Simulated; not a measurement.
# Li(100) slab (120 atoms): repeated cells from small to large

Aim: repeat one cell of Li(100) slab (120 atoms) to ever larger supercells at Γ and follow error, time and memory.

Main program and level: unnamed code; Kohn-Sham DFT, PBE, PAW (set soft_2), plane waves.

**1. The starting structure**

The cell holds 120 atoms: 120 Li. Cell: a = 21.060 Å, b = 17.550 Å, c = 19.265 Å, α = 90.0°, β = 90.0°, γ = 90.0°. It derives from Li (bcc). Bcc Li (a = 3.51 Å), (100) slab of 4 repeat layers, 6 x 5 surface cells, 14 Å of vacuum; every coordinate displaced by a Gaussian of 0.05 Å. Vacuum lies along c.

What the set-up can't give: Beside vacuum, support functions can miss their usual error bounds without a warning.

**2. Plane waves, typed cell on a dense mesh**

The typed cell on a k-mesh is the yardstick: it samples like Γ on the cell repeated as often as the mesh has points along each axis. Its own convergence isn't tested.

input.yaml

```yaml
crystal:
  lattice:
    - [21.06, 0.0, 0.0]
    - [0.0, 17.55, 0.0]
    - [0.0, 0.0, 19.265]
  atoms:
    - { symbol: Li, position: [0.00203, 0.99909, 0.3675] }
    - { symbol: Li, position: [0.91554, 0.10014, 0.45043] }
    - { symbol: Li, position: [0.00214, 0.00151, 0.54661] }
    - { symbol: Li, position: [0.91865, 0.09725, 0.63842] }
    - { symbol: Li, position: [0.16524, 0.99493, 0.36709] }
    - { symbol: Li, position: [0.08245, 0.0985, 0.45479] }
    - { symbol: Li, position: [0.16555, 0.00191, 0.54504] }
    - { symbol: Li, position: [0.08185, 0.10172, 0.63171] }
    - { symbol: Li, position: [0.99995, 0.20011, 0.3644] }
    - { symbol: Li, position: [0.91576, 0.29912, 0.44995] }
    - { symbol: Li, position: [0.99682, 0.19934, 0.54435] }
    - { symbol: Li, position: [0.9192, 0.30334, 0.63637] }
    - { symbol: Li, position: [0.32795, 0.00303, 0.36363] }
    - { symbol: Li, position: [0.24965, 0.09763, 0.45411] }
    - { symbol: Li, position: [0.33241, 0.99642, 0.54332] }
    - { symbol: Li, position: [0.25187, 0.09776, 0.63355] }
    - { symbol: Li, position: [0.16708, 0.20293, 0.36621] }
    - { symbol: Li, position: [0.08095, 0.30049, 0.45298] }
    - { symbol: Li, position: [0.16642, 0.19816, 0.54833] }
    - { symbol: Li, position: [0.08572, 0.29964, 0.63961] }
    - { symbol: Li, position: [0.99913, 0.40012, 0.35985] }
    - { symbol: Li, position: [0.9154, 0.50017, 0.4543] }
    - { symbol: Li, position: [0.99918, 0.40197, 0.54463] }
    - { symbol: Li, position: [0.91787, 0.49618, 0.63909] }
    - { symbol: Li, position: [0.49665, 0.99947, 0.3627] }
    - { symbol: Li, position: [0.41524, 0.09816, 0.45617] }
    - { symbol: Li, position: [0.50057, 0.00284, 0.54558] }
    - { symbol: Li, position: [0.41759, 0.09868, 0.63639] }
    - { symbol: Li, position: [0.33163, 0.19846, 0.36758] }
    - { symbol: Li, position: [0.24976, 0.29841, 0.45733] }
    - { symbol: Li, position: [0.33491, 0.19985, 0.54424] }
    - { symbol: Li, position: [0.25124, 0.30382, 0.63624] }
    - { symbol: Li, position: [0.16196, 0.40028, 0.36391] }
    - { symbol: Li, position: [0.08017, 0.49761, 0.45489] }
    - { symbol: Li, position: [0.16594, 0.40462, 0.5469] }
    - { symbol: Li, position: [0.08556, 0.49575, 0.64137] }
    - { symbol: Li, position: [0.99654, 0.60529, 0.36284] }
    - { symbol: Li, position: [0.9155, 0.69927, 0.45534] }
    - { symbol: Li, position: [0.00133, 0.60173, 0.5462] }
    - { symbol: Li, position: [0.9145, 0.70071, 0.63819] }
    - { symbol: Li, position: [0.66522, 0.99945, 0.36188] }
    - { symbol: Li, position: [0.5836, 0.097, 0.45503] }
    - { symbol: Li, position: [0.66435, 0.99651, 0.55074] }
    - { symbol: Li, position: [0.57916, 0.10055, 0.63276] }
    - { symbol: Li, position: [0.50353, 0.1976, 0.36715] }
    - { symbol: Li, position: [0.41574, 0.30087, 0.45461] }
    - { symbol: Li, position: [0.50025, 0.20048, 0.54702] }
    - { symbol: Li, position: [0.41799, 0.30375, 0.63515] }
    - { symbol: Li, position: [0.33394, 0.39604, 0.35936] }
    - { symbol: Li, position: [0.25033, 0.49807, 0.4549] }
    - { symbol: Li, position: [0.33484, 0.40257, 0.54281] }
    - { symbol: Li, position: [0.25058, 0.50477, 0.63954] }
    - { symbol: Li, position: [0.17058, 0.60093, 0.36257] }
    - { symbol: Li, position: [0.08424, 0.70016, 0.45472] }
    - { symbol: Li, position: [0.1656, 0.60135, 0.54264] }
    - { symbol: Li, position: [0.08097, 0.69747, 0.63692] }
    - { symbol: Li, position: [0.00427, 0.80184, 0.36146] }
    - { symbol: Li, position: [0.91374, 0.90298, 0.45467] }
    - { symbol: Li, position: [0.99847, 0.80165, 0.55142] }
    - { symbol: Li, position: [0.91804, 0.89579, 0.63244] }
    - { symbol: Li, position: [0.83832, 0.99871, 0.36162] }
    - { symbol: Li, position: [0.74941, 0.10201, 0.45148] }
    - { symbol: Li, position: [0.83568, 0.00395, 0.54517] }
    - { symbol: Li, position: [0.74812, 0.10018, 0.63803] }
    - { symbol: Li, position: [0.66787, 0.19395, 0.36397] }
    - { symbol: Li, position: [0.58234, 0.30388, 0.45697] }
    - { symbol: Li, position: [0.66522, 0.20191, 0.54839] }
    - { symbol: Li, position: [0.58379, 0.30176, 0.63814] }
    - { symbol: Li, position: [0.50323, 0.39803, 0.36487] }
    - { symbol: Li, position: [0.41721, 0.50411, 0.45403] }
    - { symbol: Li, position: [0.49469, 0.39667, 0.54946] }
    - { symbol: Li, position: [0.41268, 0.49482, 0.63594] }
    - { symbol: Li, position: [0.33021, 0.60284, 0.36162] }
    - { symbol: Li, position: [0.24972, 0.70061, 0.45515] }
    - { symbol: Li, position: [0.33369, 0.59543, 0.54561] }
    - { symbol: Li, position: [0.25073, 0.69459, 0.63419] }
    - { symbol: Li, position: [0.16309, 0.79937, 0.36264] }
    - { symbol: Li, position: [0.08985, 0.90029, 0.45405] }
    [... 36 atom lines left out ...]
    - { symbol: Li, position: [0.6639, 0.79926, 0.54274] }
    - { symbol: Li, position: [0.583, 0.89435, 0.63099] }
    - { symbol: Li, position: [0.83559, 0.7965, 0.36021] }
    - { symbol: Li, position: [0.75306, 0.9012, 0.44872] }
    - { symbol: Li, position: [0.83394, 0.80373, 0.54375] }
    - { symbol: Li, position: [0.75237, 0.89725, 0.63573] }
kpoints:
  mp_grid: { grid: [2, 2, 1] }
hamiltonian:
  xc: pbe
scf:
  occupations: { method: methfessel_paxton, width: 0.15 }
output:
  forces: true
  populations: intrinsic
  dos:
    method: { smearing: { sigma: 0.1 } }
    de: 0.1
    projected: { site_lists: { Li: [Li] } }
  eigenvalues: true
```

On the command line:

```sh
$ dft run input.yaml --threads 9 --pin off --max-ram 76800MiB --backend cuda --events-out ev --progress --plain --runs-dir out
```

Numbers of over 12 decimals in the logs are rounded to 6 here.

Output:

```text
Engine: dft, x86_64-unknown-linux-gnu
Pseudopotentials: kind: paw
Pseudopotential: Li, paw, valence charge 3, recommended cutoff 420 eV (normal), Li.paw
[... 5 lines on functional and potentials left out ...]
device memory: the entry about to start is reckoned to put 51.8 GiB on a device that reports 69.7 GiB free
GPU FFT provider: cuFFT
GPU libraries: cuBLAS 13.8.2, cuFFT 12.4.0, cuSOLVER 12.3.4
Crystal: 120 atoms, lattice volume = 7120.402 Å³
Basis set: ecut = 420 eV, 139113 PW (Γ), exchange–correlation on 288×240×270 points (8 copies of the dense FFT grid, shifted against one another)
Bands: 300, of which v1, the nominal top of the filled ones, is band 180 counted from 1 (179 counted from 0)
Symmetry: 1 space group operations
Space group: P1 (ITA 1), of the structure as read, at distance tolerance 1.9e-4 Å
k-points: 4
[... 3 lines on functional and potentials left out ...]
Initial density: superposition of atomic densities (neutral atoms: chi_scale 0, normalization atom), corrected by the library's trained network
Initial wavefunctions: pseudopotential atomic-orbital guess
GPU buffer pool allocated for 2332800 grid points (all kernels)
GPU transforms: local potential and band sums: pruned to the plane-wave sphere, on 144×120×135
Functional: x = pbe(κ = 0.804, μ = 0.219515), c = pbe(β = 0.066725)
SCF iter   1: F=—  HF=-24540.162746 eV  |F-HF|=—  |Δ(HF+E_count)|=         —  Δρ=7.16e-4  dr2=6.13e-1  ethr=1.77e-3  ⟨swp⟩=17.0  Hψ=9279  notcnv=0
preconditioner: auto → LDOS  [metal: Δε(μ)=0.020 eV  Ē_g=3.006 eV  σ=0.150 eV  W_gap=0.11  n_scr=544 (ndim 8)  ℏωp=4.8 eV  f_vac=0.483  D(μ)=69.50/eV (n_scr^D=282)  β→1.0]
SCF iter   2: F=—  HF=-24540.069500 eV  |F-HF|=—  |Δ(HF+E_count)|=   9.32e-2  S|Δr|=    0.00e0  Δρ=2.88e-4  dr2=1.85e-2  ethr=1.70e-4  ⟨swp⟩=1.0  Hψ=1380  notcnv=0  defer=26
SCF iter   3: F=—  HF=-24540.081303 eV  |F-HF|=—  |Δ(HF+E_count)|=   1.18e-2  S|Δr|=    0.00e0  Δρ=8.42e-5  dr2=4.34e-3  ethr=5.14e-6  ⟨swp⟩=2.0  Hψ=1086  notcnv=0  defer=26
SCF iter   4: F=—  HF=-24540.083664 eV  |F-HF|=—  |Δ(HF+E_count)|=   2.36e-3  S|Δr|=    0.00e0  Δρ=1.93e-5  dr2=9.33e-5  ethr=1.21e-6  ⟨swp⟩=2.0  Hψ=1095  notcnv=0  defer=26
SCF iter   5: F=—  HF=-24540.085230 eV  |F-HF|=—  |Δ(HF+E_count)|=   1.57e-3  S|Δr|=    0.00e0  Δρ=5.29e-6  dr2=5.42e-6  ethr=2.59e-8  ⟨swp⟩=2.0  Hψ=1193  notcnv=0  defer=26
SCF iter   6: F=—  HF=-24540.085234 eV  |F-HF|=—  |Δ(HF+E_count)|=   3.35e-6  S|Δr|=    0.00e0  Δρ=1.22e-6  dr2=3.28e-7  ethr=1.50e-9  ⟨swp⟩=2.0  Hψ=1156  notcnv=0  defer=26
SCF iter   7: F=-24540.085234 eV  HF=-24540.085234 eV  |F-HF|=1.68e-8  |Δ(HF+E_count)|=   4.43e-7  S|Δr|=    0.00e0  Δρ=2.75e-7  dr2=1.27e-8  ethr=2.78e-11  ⟨swp⟩=19.8  Hψ=6245  notcnv=0
SCF 1 converged in 7 iterations: F = -24540.085234 eV  dr2 = 1.27e-8
  greatest PAW one-centre occupation: 1.000 electrons in one spin orbital (limit 2), on the Li atom at site 95 (counted from 0), in its partial waves of l = 0
SCF converged after 7 iterations
Stability not checked: this state was not tested for a lower state beside it, because cold or Methfessel-Paxton smearing, or corrected tetrahedra, fill the levels in a way that the test cannot read (fill_not_monotonic; see scf.lower_state_search)
Free energy (F): -24540.085234 eV
Harris-Foulkes:  -24540.085234 eV  (|F-HF|=1.68e-8)
Internal energy: -24540.070198 eV  (E = F + TS)
E sigma→0 (E₀):  -24540.081475 eV
Entropy (-TS):   -0.015036 eV (-0.125 meV/atom)
Fermi energy:    -1.509851 eV
Step filling:    the computed levels leave a gap of 0.0198 eV = 0.1 smearing widths at the electron count; against every level under it full and every level over it empty, smearing changes F+E_penalty+E_count by +4.214 meV and its σ→0 estimate by +7.973 meV
--- Per-component energies (eV) ---
  E_band       = -11976.249221
  E_kinetic    = 2478.873774
  E_local      = -58041.065778  (includes V_loc(G=0)·N_el)
  E_nonlocal   = -3995.675182
  E_hartree    = 25296.589421
  E_xc         = -1164.001714
  E_vxc        = -1496.971383  (∫ρ·V_xc dr)
  E_paw        = -2518.717483  (= ΣΔE_a)
  E_vpaw       = -1514.587621  (= ΣTr[D̂ρ^β])
  E_aug_tail   = 0.001658  (compensation charges beyond the density's cutoff)
  E_ewald      = 13403.925107
  E_smearing   = -0.015036  (= −TS)
  E_closure    = -0.000000  (closes the sum)
  Σ components = -24540.085234   (vs F -24540.085234, Δ=0.00e0)
--- Forces (eV/Å), atoms counted from 1 ---
  atom   1  Li    -0.00131261    -0.02837684    -0.05615107
  atom   2  Li     0.03710425     0.00824314     0.13296364
  atom   3  Li    -0.05239973    -0.07618989    -0.15251967
  atom   4  Li    -0.01571759     0.02947001     0.02553049
  atom   5  Li     0.03207595     0.08108284    -0.09330377
  atom   6  Li     0.04022688     0.07681078     0.09389003
  atom   7  Li     0.03291956    -0.03523947    -0.06275120
  atom   8  Li     0.01463472    -0.00480733     0.10548695
  atom   9  Li     0.00988294    -0.01306174    -0.05760722
  atom  10  Li     0.00631313     0.06049162     0.17879471
  atom  11  Li     0.03170372     0.02006124    -0.08278939
  atom  12  Li    -0.03568491    -0.04928438    -0.00135272
  atom  13  Li     0.06739964    -0.06498451    -0.00669861
  atom  14  Li    -0.04540089     0.04556011     0.15217193
[...]
atom 119  Li    -0.02386223    -0.09334442    -0.08668202
  atom 120  Li    -0.01834954     0.00917860    -0.00194134
  max |Σ_I F_I| component: 2.12e-6 eV/Å
--- Band table (eV) ---
  k-point 0: bands = ["-48.9873", "-48.9510", "-48.9423", "-48.9409", [... 284 levels ...], "1.5085", "1.5520", "1.5746", "1.5804", "1.6058", "1.7194", "1.7388", "1.7556", "1.7598", "1.7756", "1.8689", "1.8983"]
[...]
--- intrinsic populations: 120 sites ---
  site symbol       q [e]
     0     Li      2.9935
     1     Li      3.0248
     2     Li      3.0192
[...]
119     Li      2.9772
  spilling = 0.000000 (of n_electrons = 360.000000)
```

The job ended after 8.6 s (1 × NVIDIA H100 80GB HBM3 with 9 threads of AMD EPYC 7R13 (Zen 3), shared host; peak memory 3.4 GiB).

The column dr2 measures how far the density is from self-consistency, as an energy; F and HF (Harris–Foulkes) agree once it is small.

That memory is the host's; the program planned up to 51.8 GiB on the GPU.

The run gave:

```yaml
free_energy: -24540.0852 eV
free_energy_per_atom: -204.5007 eV/atom
scf_cycles: 7
r_m_s_force_component: 0.0675 eV/Å
longest_force: 0.2884 eV/Å
fermi_energy: -1.51 eV
levels_partly_filled_by_over_2_per_cent: 32
```

The r.m.s. force component of 0.068 eV/Å sets the scale for the differences below.

**3. Plane waves, 120 atoms**

The typed cell is solved at Γ alone, the coarsest sampling of the series.

input.yaml, the sections that differ from step 2:

```yaml
kpoints:
  mp_grid: { grid: [1, 1, 1] }
output:
  forces: true
# crystal, hamiltonian, scf: as in step 2
```

Run time: 5.7 s. Hardware: 1 × NVIDIA H100 80GB HBM3 with 9 threads; peak memory 1.8 GiB.

That memory is the host's; the program planned up to 9.4 GiB on the GPU.

It converged in 8 SCF cycles; the log is left out.

The energy lies 8.26 meV/atom below the dense-mesh reference.

**4. Support functions, 120 atoms**

The typed cell is solved at Γ alone, now in support functions.

This step: Kohn-Sham DFT, PBE, PAW (set soft_2), localised support functions (medium).

Edit input.yaml of step 3 so:

```diff
@@ -13,2 +13,5 @@
   occupations: { method: methfessel_paxton, width: 0.15 }
+  eigensolver: { kind: { support_functions: { accuracy: medium } } }
+  mixing: { beta: 0.2 }
+  max_iter: 150
 output:
```

Output:

```text
Warning: scf.eigensolver.kind.support_functions: disabling space-group detection — the functions' gradient is summed over unrotated k-points, so no spatial operation reduces the k-mesh or symmetrises the density; time reversal is kept, so that k and −k are solved as one point where they differ and the mesh holds both, and exact exchange and, on two spinor components, a DFT+U term hold to it where the run has them: [...]
settings of this run that can trade accuracy for cost: scf.eigensolver.kind.support_functions [...]
[...]
GPU FFT provider: cuFFT
GPU libraries: cuBLAS 13.8.2, cuFFT 12.4.0, cuSOLVER 12.3.4
Crystal: 120 atoms, lattice volume = 7120.402 Å³
Basis set: ecut = 420 eV, 139113 PW (Γ), exchange–correlation on 288×240×270 points (8 copies of the dense FFT grid, shifted against one another)
Bands: 216, of which v1, the nominal top of the filled ones, is band 180 counted from 1 (179 counted from 0)
Symmetry: 1 space group operations
k-points: 1
[...]
GPU buffer pool allocated for 2332800 grid points (all kernels)
[...]
SCF iter   1: F=—  HF=-24554.927182 eV  |F-HF|=—  |Δ(HF+E_count)|=         —  Δρ=1.01e-2  dr2=1.36e2  ethr=1.00e-1
[...]
SCF iter  25: F=—  HF=-24541.088732 eV  |F-HF|=—  |Δ(HF+E_count)|=   3.96e-4  S|Δr|=    0.00e0  Δρ=4.75e-6  dr2=1.77e-5  ethr=1.61e-8  κ⁻¹=7.5e-6(r=7)
SCF iter  26: F=-24541.088807 eV  HF=-24541.088771 eV  |F-HF|=3.69e-5  |Δ(HF+E_count)|=   3.80e-5  S|Δr|=    0.00e0  Δρ=2.01e-6  dr2=1.25e-6  ethr=4.92e-9
SCF 1 converged in 26 iterations: F = -24541.089873 eV  dr2 = 1.25e-6
[...]
SCF converged after 26 iterations
[...]
Free energy (F): -24541.089873 eV
[...]
Internal energy: -24540.903868 eV  (E = F + TS)
E sigma→0 (E₀):  -24541.043372 eV
Entropy (-TS):   -0.186005 eV (-1.550 meV/atom)
Fermi energy:    -1.509347 eV
[...]
Σ components = -24541.089873   (vs F -24541.089873, Δ=0.00e0)
--- Forces (eV/Å), atoms counted from 1 ---
  atom   1  Li    -0.00410220    -0.02993207    -0.09894073
  atom   2  Li     0.04278059    -0.00102976     0.12290488
  atom   3  Li    -0.05733931    -0.07676252    -0.13608205
  atom   4  Li    -0.01353507     0.02671962     0.06517197
[...]
atom 120  Li    -0.01904030     0.01388238     0.03993263
  max |Σ_I F_I| component: 8.35e-3 eV/Å
--- Band table (eV) ---
[...]
guard bands above this table: 10 of the run's 216 bands (output.publish_guard_bands: true publishes all)
```

Elapsed: 7.2 s, on 1 × NVIDIA H100 80GB HBM3 with 9 threads; peak memory 1.7 GiB.

That memory is the host's; the program planned up to 5.8 GiB on the GPU.

The program notes that the band table was not solved further than the SCF left it and it switched symmetry off. Further notices: vacuum switching off with vacuum.

The energy lies 8.37 meV/atom below the dense-mesh reference, and 0.11 meV/atom below plane waves of the same size, an offset between the two bases that leaves the sampling error alike.

**5. Plane waves, 240 atoms**

The cell is repeated and solved at Γ in plane waves, whose cost grows towards the cube of the size.

This step: Kohn-Sham DFT, PBE, PAW (set soft_2), plane waves.

input.yaml, the sections that differ from step 4:

```yaml
crystal:
  lattice:
    - [21.06, 0.0, 0.0]
    - [0.0, 17.55, 0.0]
    - [0.0, 0.0, 19.265]
  atoms:
    [... the 120 atom lines of step 2 ...]
  supercell: [1, 2, 1]
scf:
  occupations: { method: methfessel_paxton, width: 0.15 }
# kpoints, hamiltonian, output: as in step 4
```

The job ended after 7.8 s (1 × NVIDIA H100 80GB HBM3 with 9 threads; peak memory 2.6 GiB; 15 s of CPU time).

That memory is the host's; the program planned up to 26.2 GiB on the GPU.

The program repeats the typed cell 1×2×1 times, 240 atoms in all; totals in the log are those of the whole repeated cell, and force differences are taken after averaging over the copies of each atom.

It converged in 7 SCF cycles; the log is left out.

The energy lies 3.85 meV/atom below the dense-mesh reference.

**6. Support functions, 240 atoms**

The repeated cell is solved at Γ in support functions.

This step: Kohn-Sham DFT, PBE, PAW (set soft_2), localised support functions (medium).

Edit input.yaml of step 5 so:

```diff
@@ -14,2 +14,5 @@
   occupations: { method: methfessel_paxton, width: 0.15 }
+  eigensolver: { kind: { support_functions: { accuracy: medium } } }
+  mixing: { beta: 0.2 }
+  max_iter: 150
 output:
```

Run time: 15 s. Hardware: 1 × NVIDIA H100 80GB HBM3 with 9 threads; peak memory 2.6 GiB.

That memory is the host's; the program planned up to 9.8 GiB on the GPU.

The program repeats the typed cell 1×2×1 times, 240 atoms in all; totals in the log are those of the whole repeated cell, and force differences are taken after averaging over the copies of each atom.

It converged in 27 SCF cycles; the log is left out.

The energy lies 3.96 meV/atom below the dense-mesh reference, and 0.11 meV/atom below plane waves of the same size, an offset between the two bases that leaves the sampling error alike.

[end of part 1 of 2]

[Logs are printed without paths, hosts, clocks, repeated set-up lines and the standing remarks that a program may print on its own settings, such as how far it seeks lower states.]

[Hosts, paths, dates, database ids (printed as entryN), source tags and the programs' standing remarks are cut or masked in the printed files.]
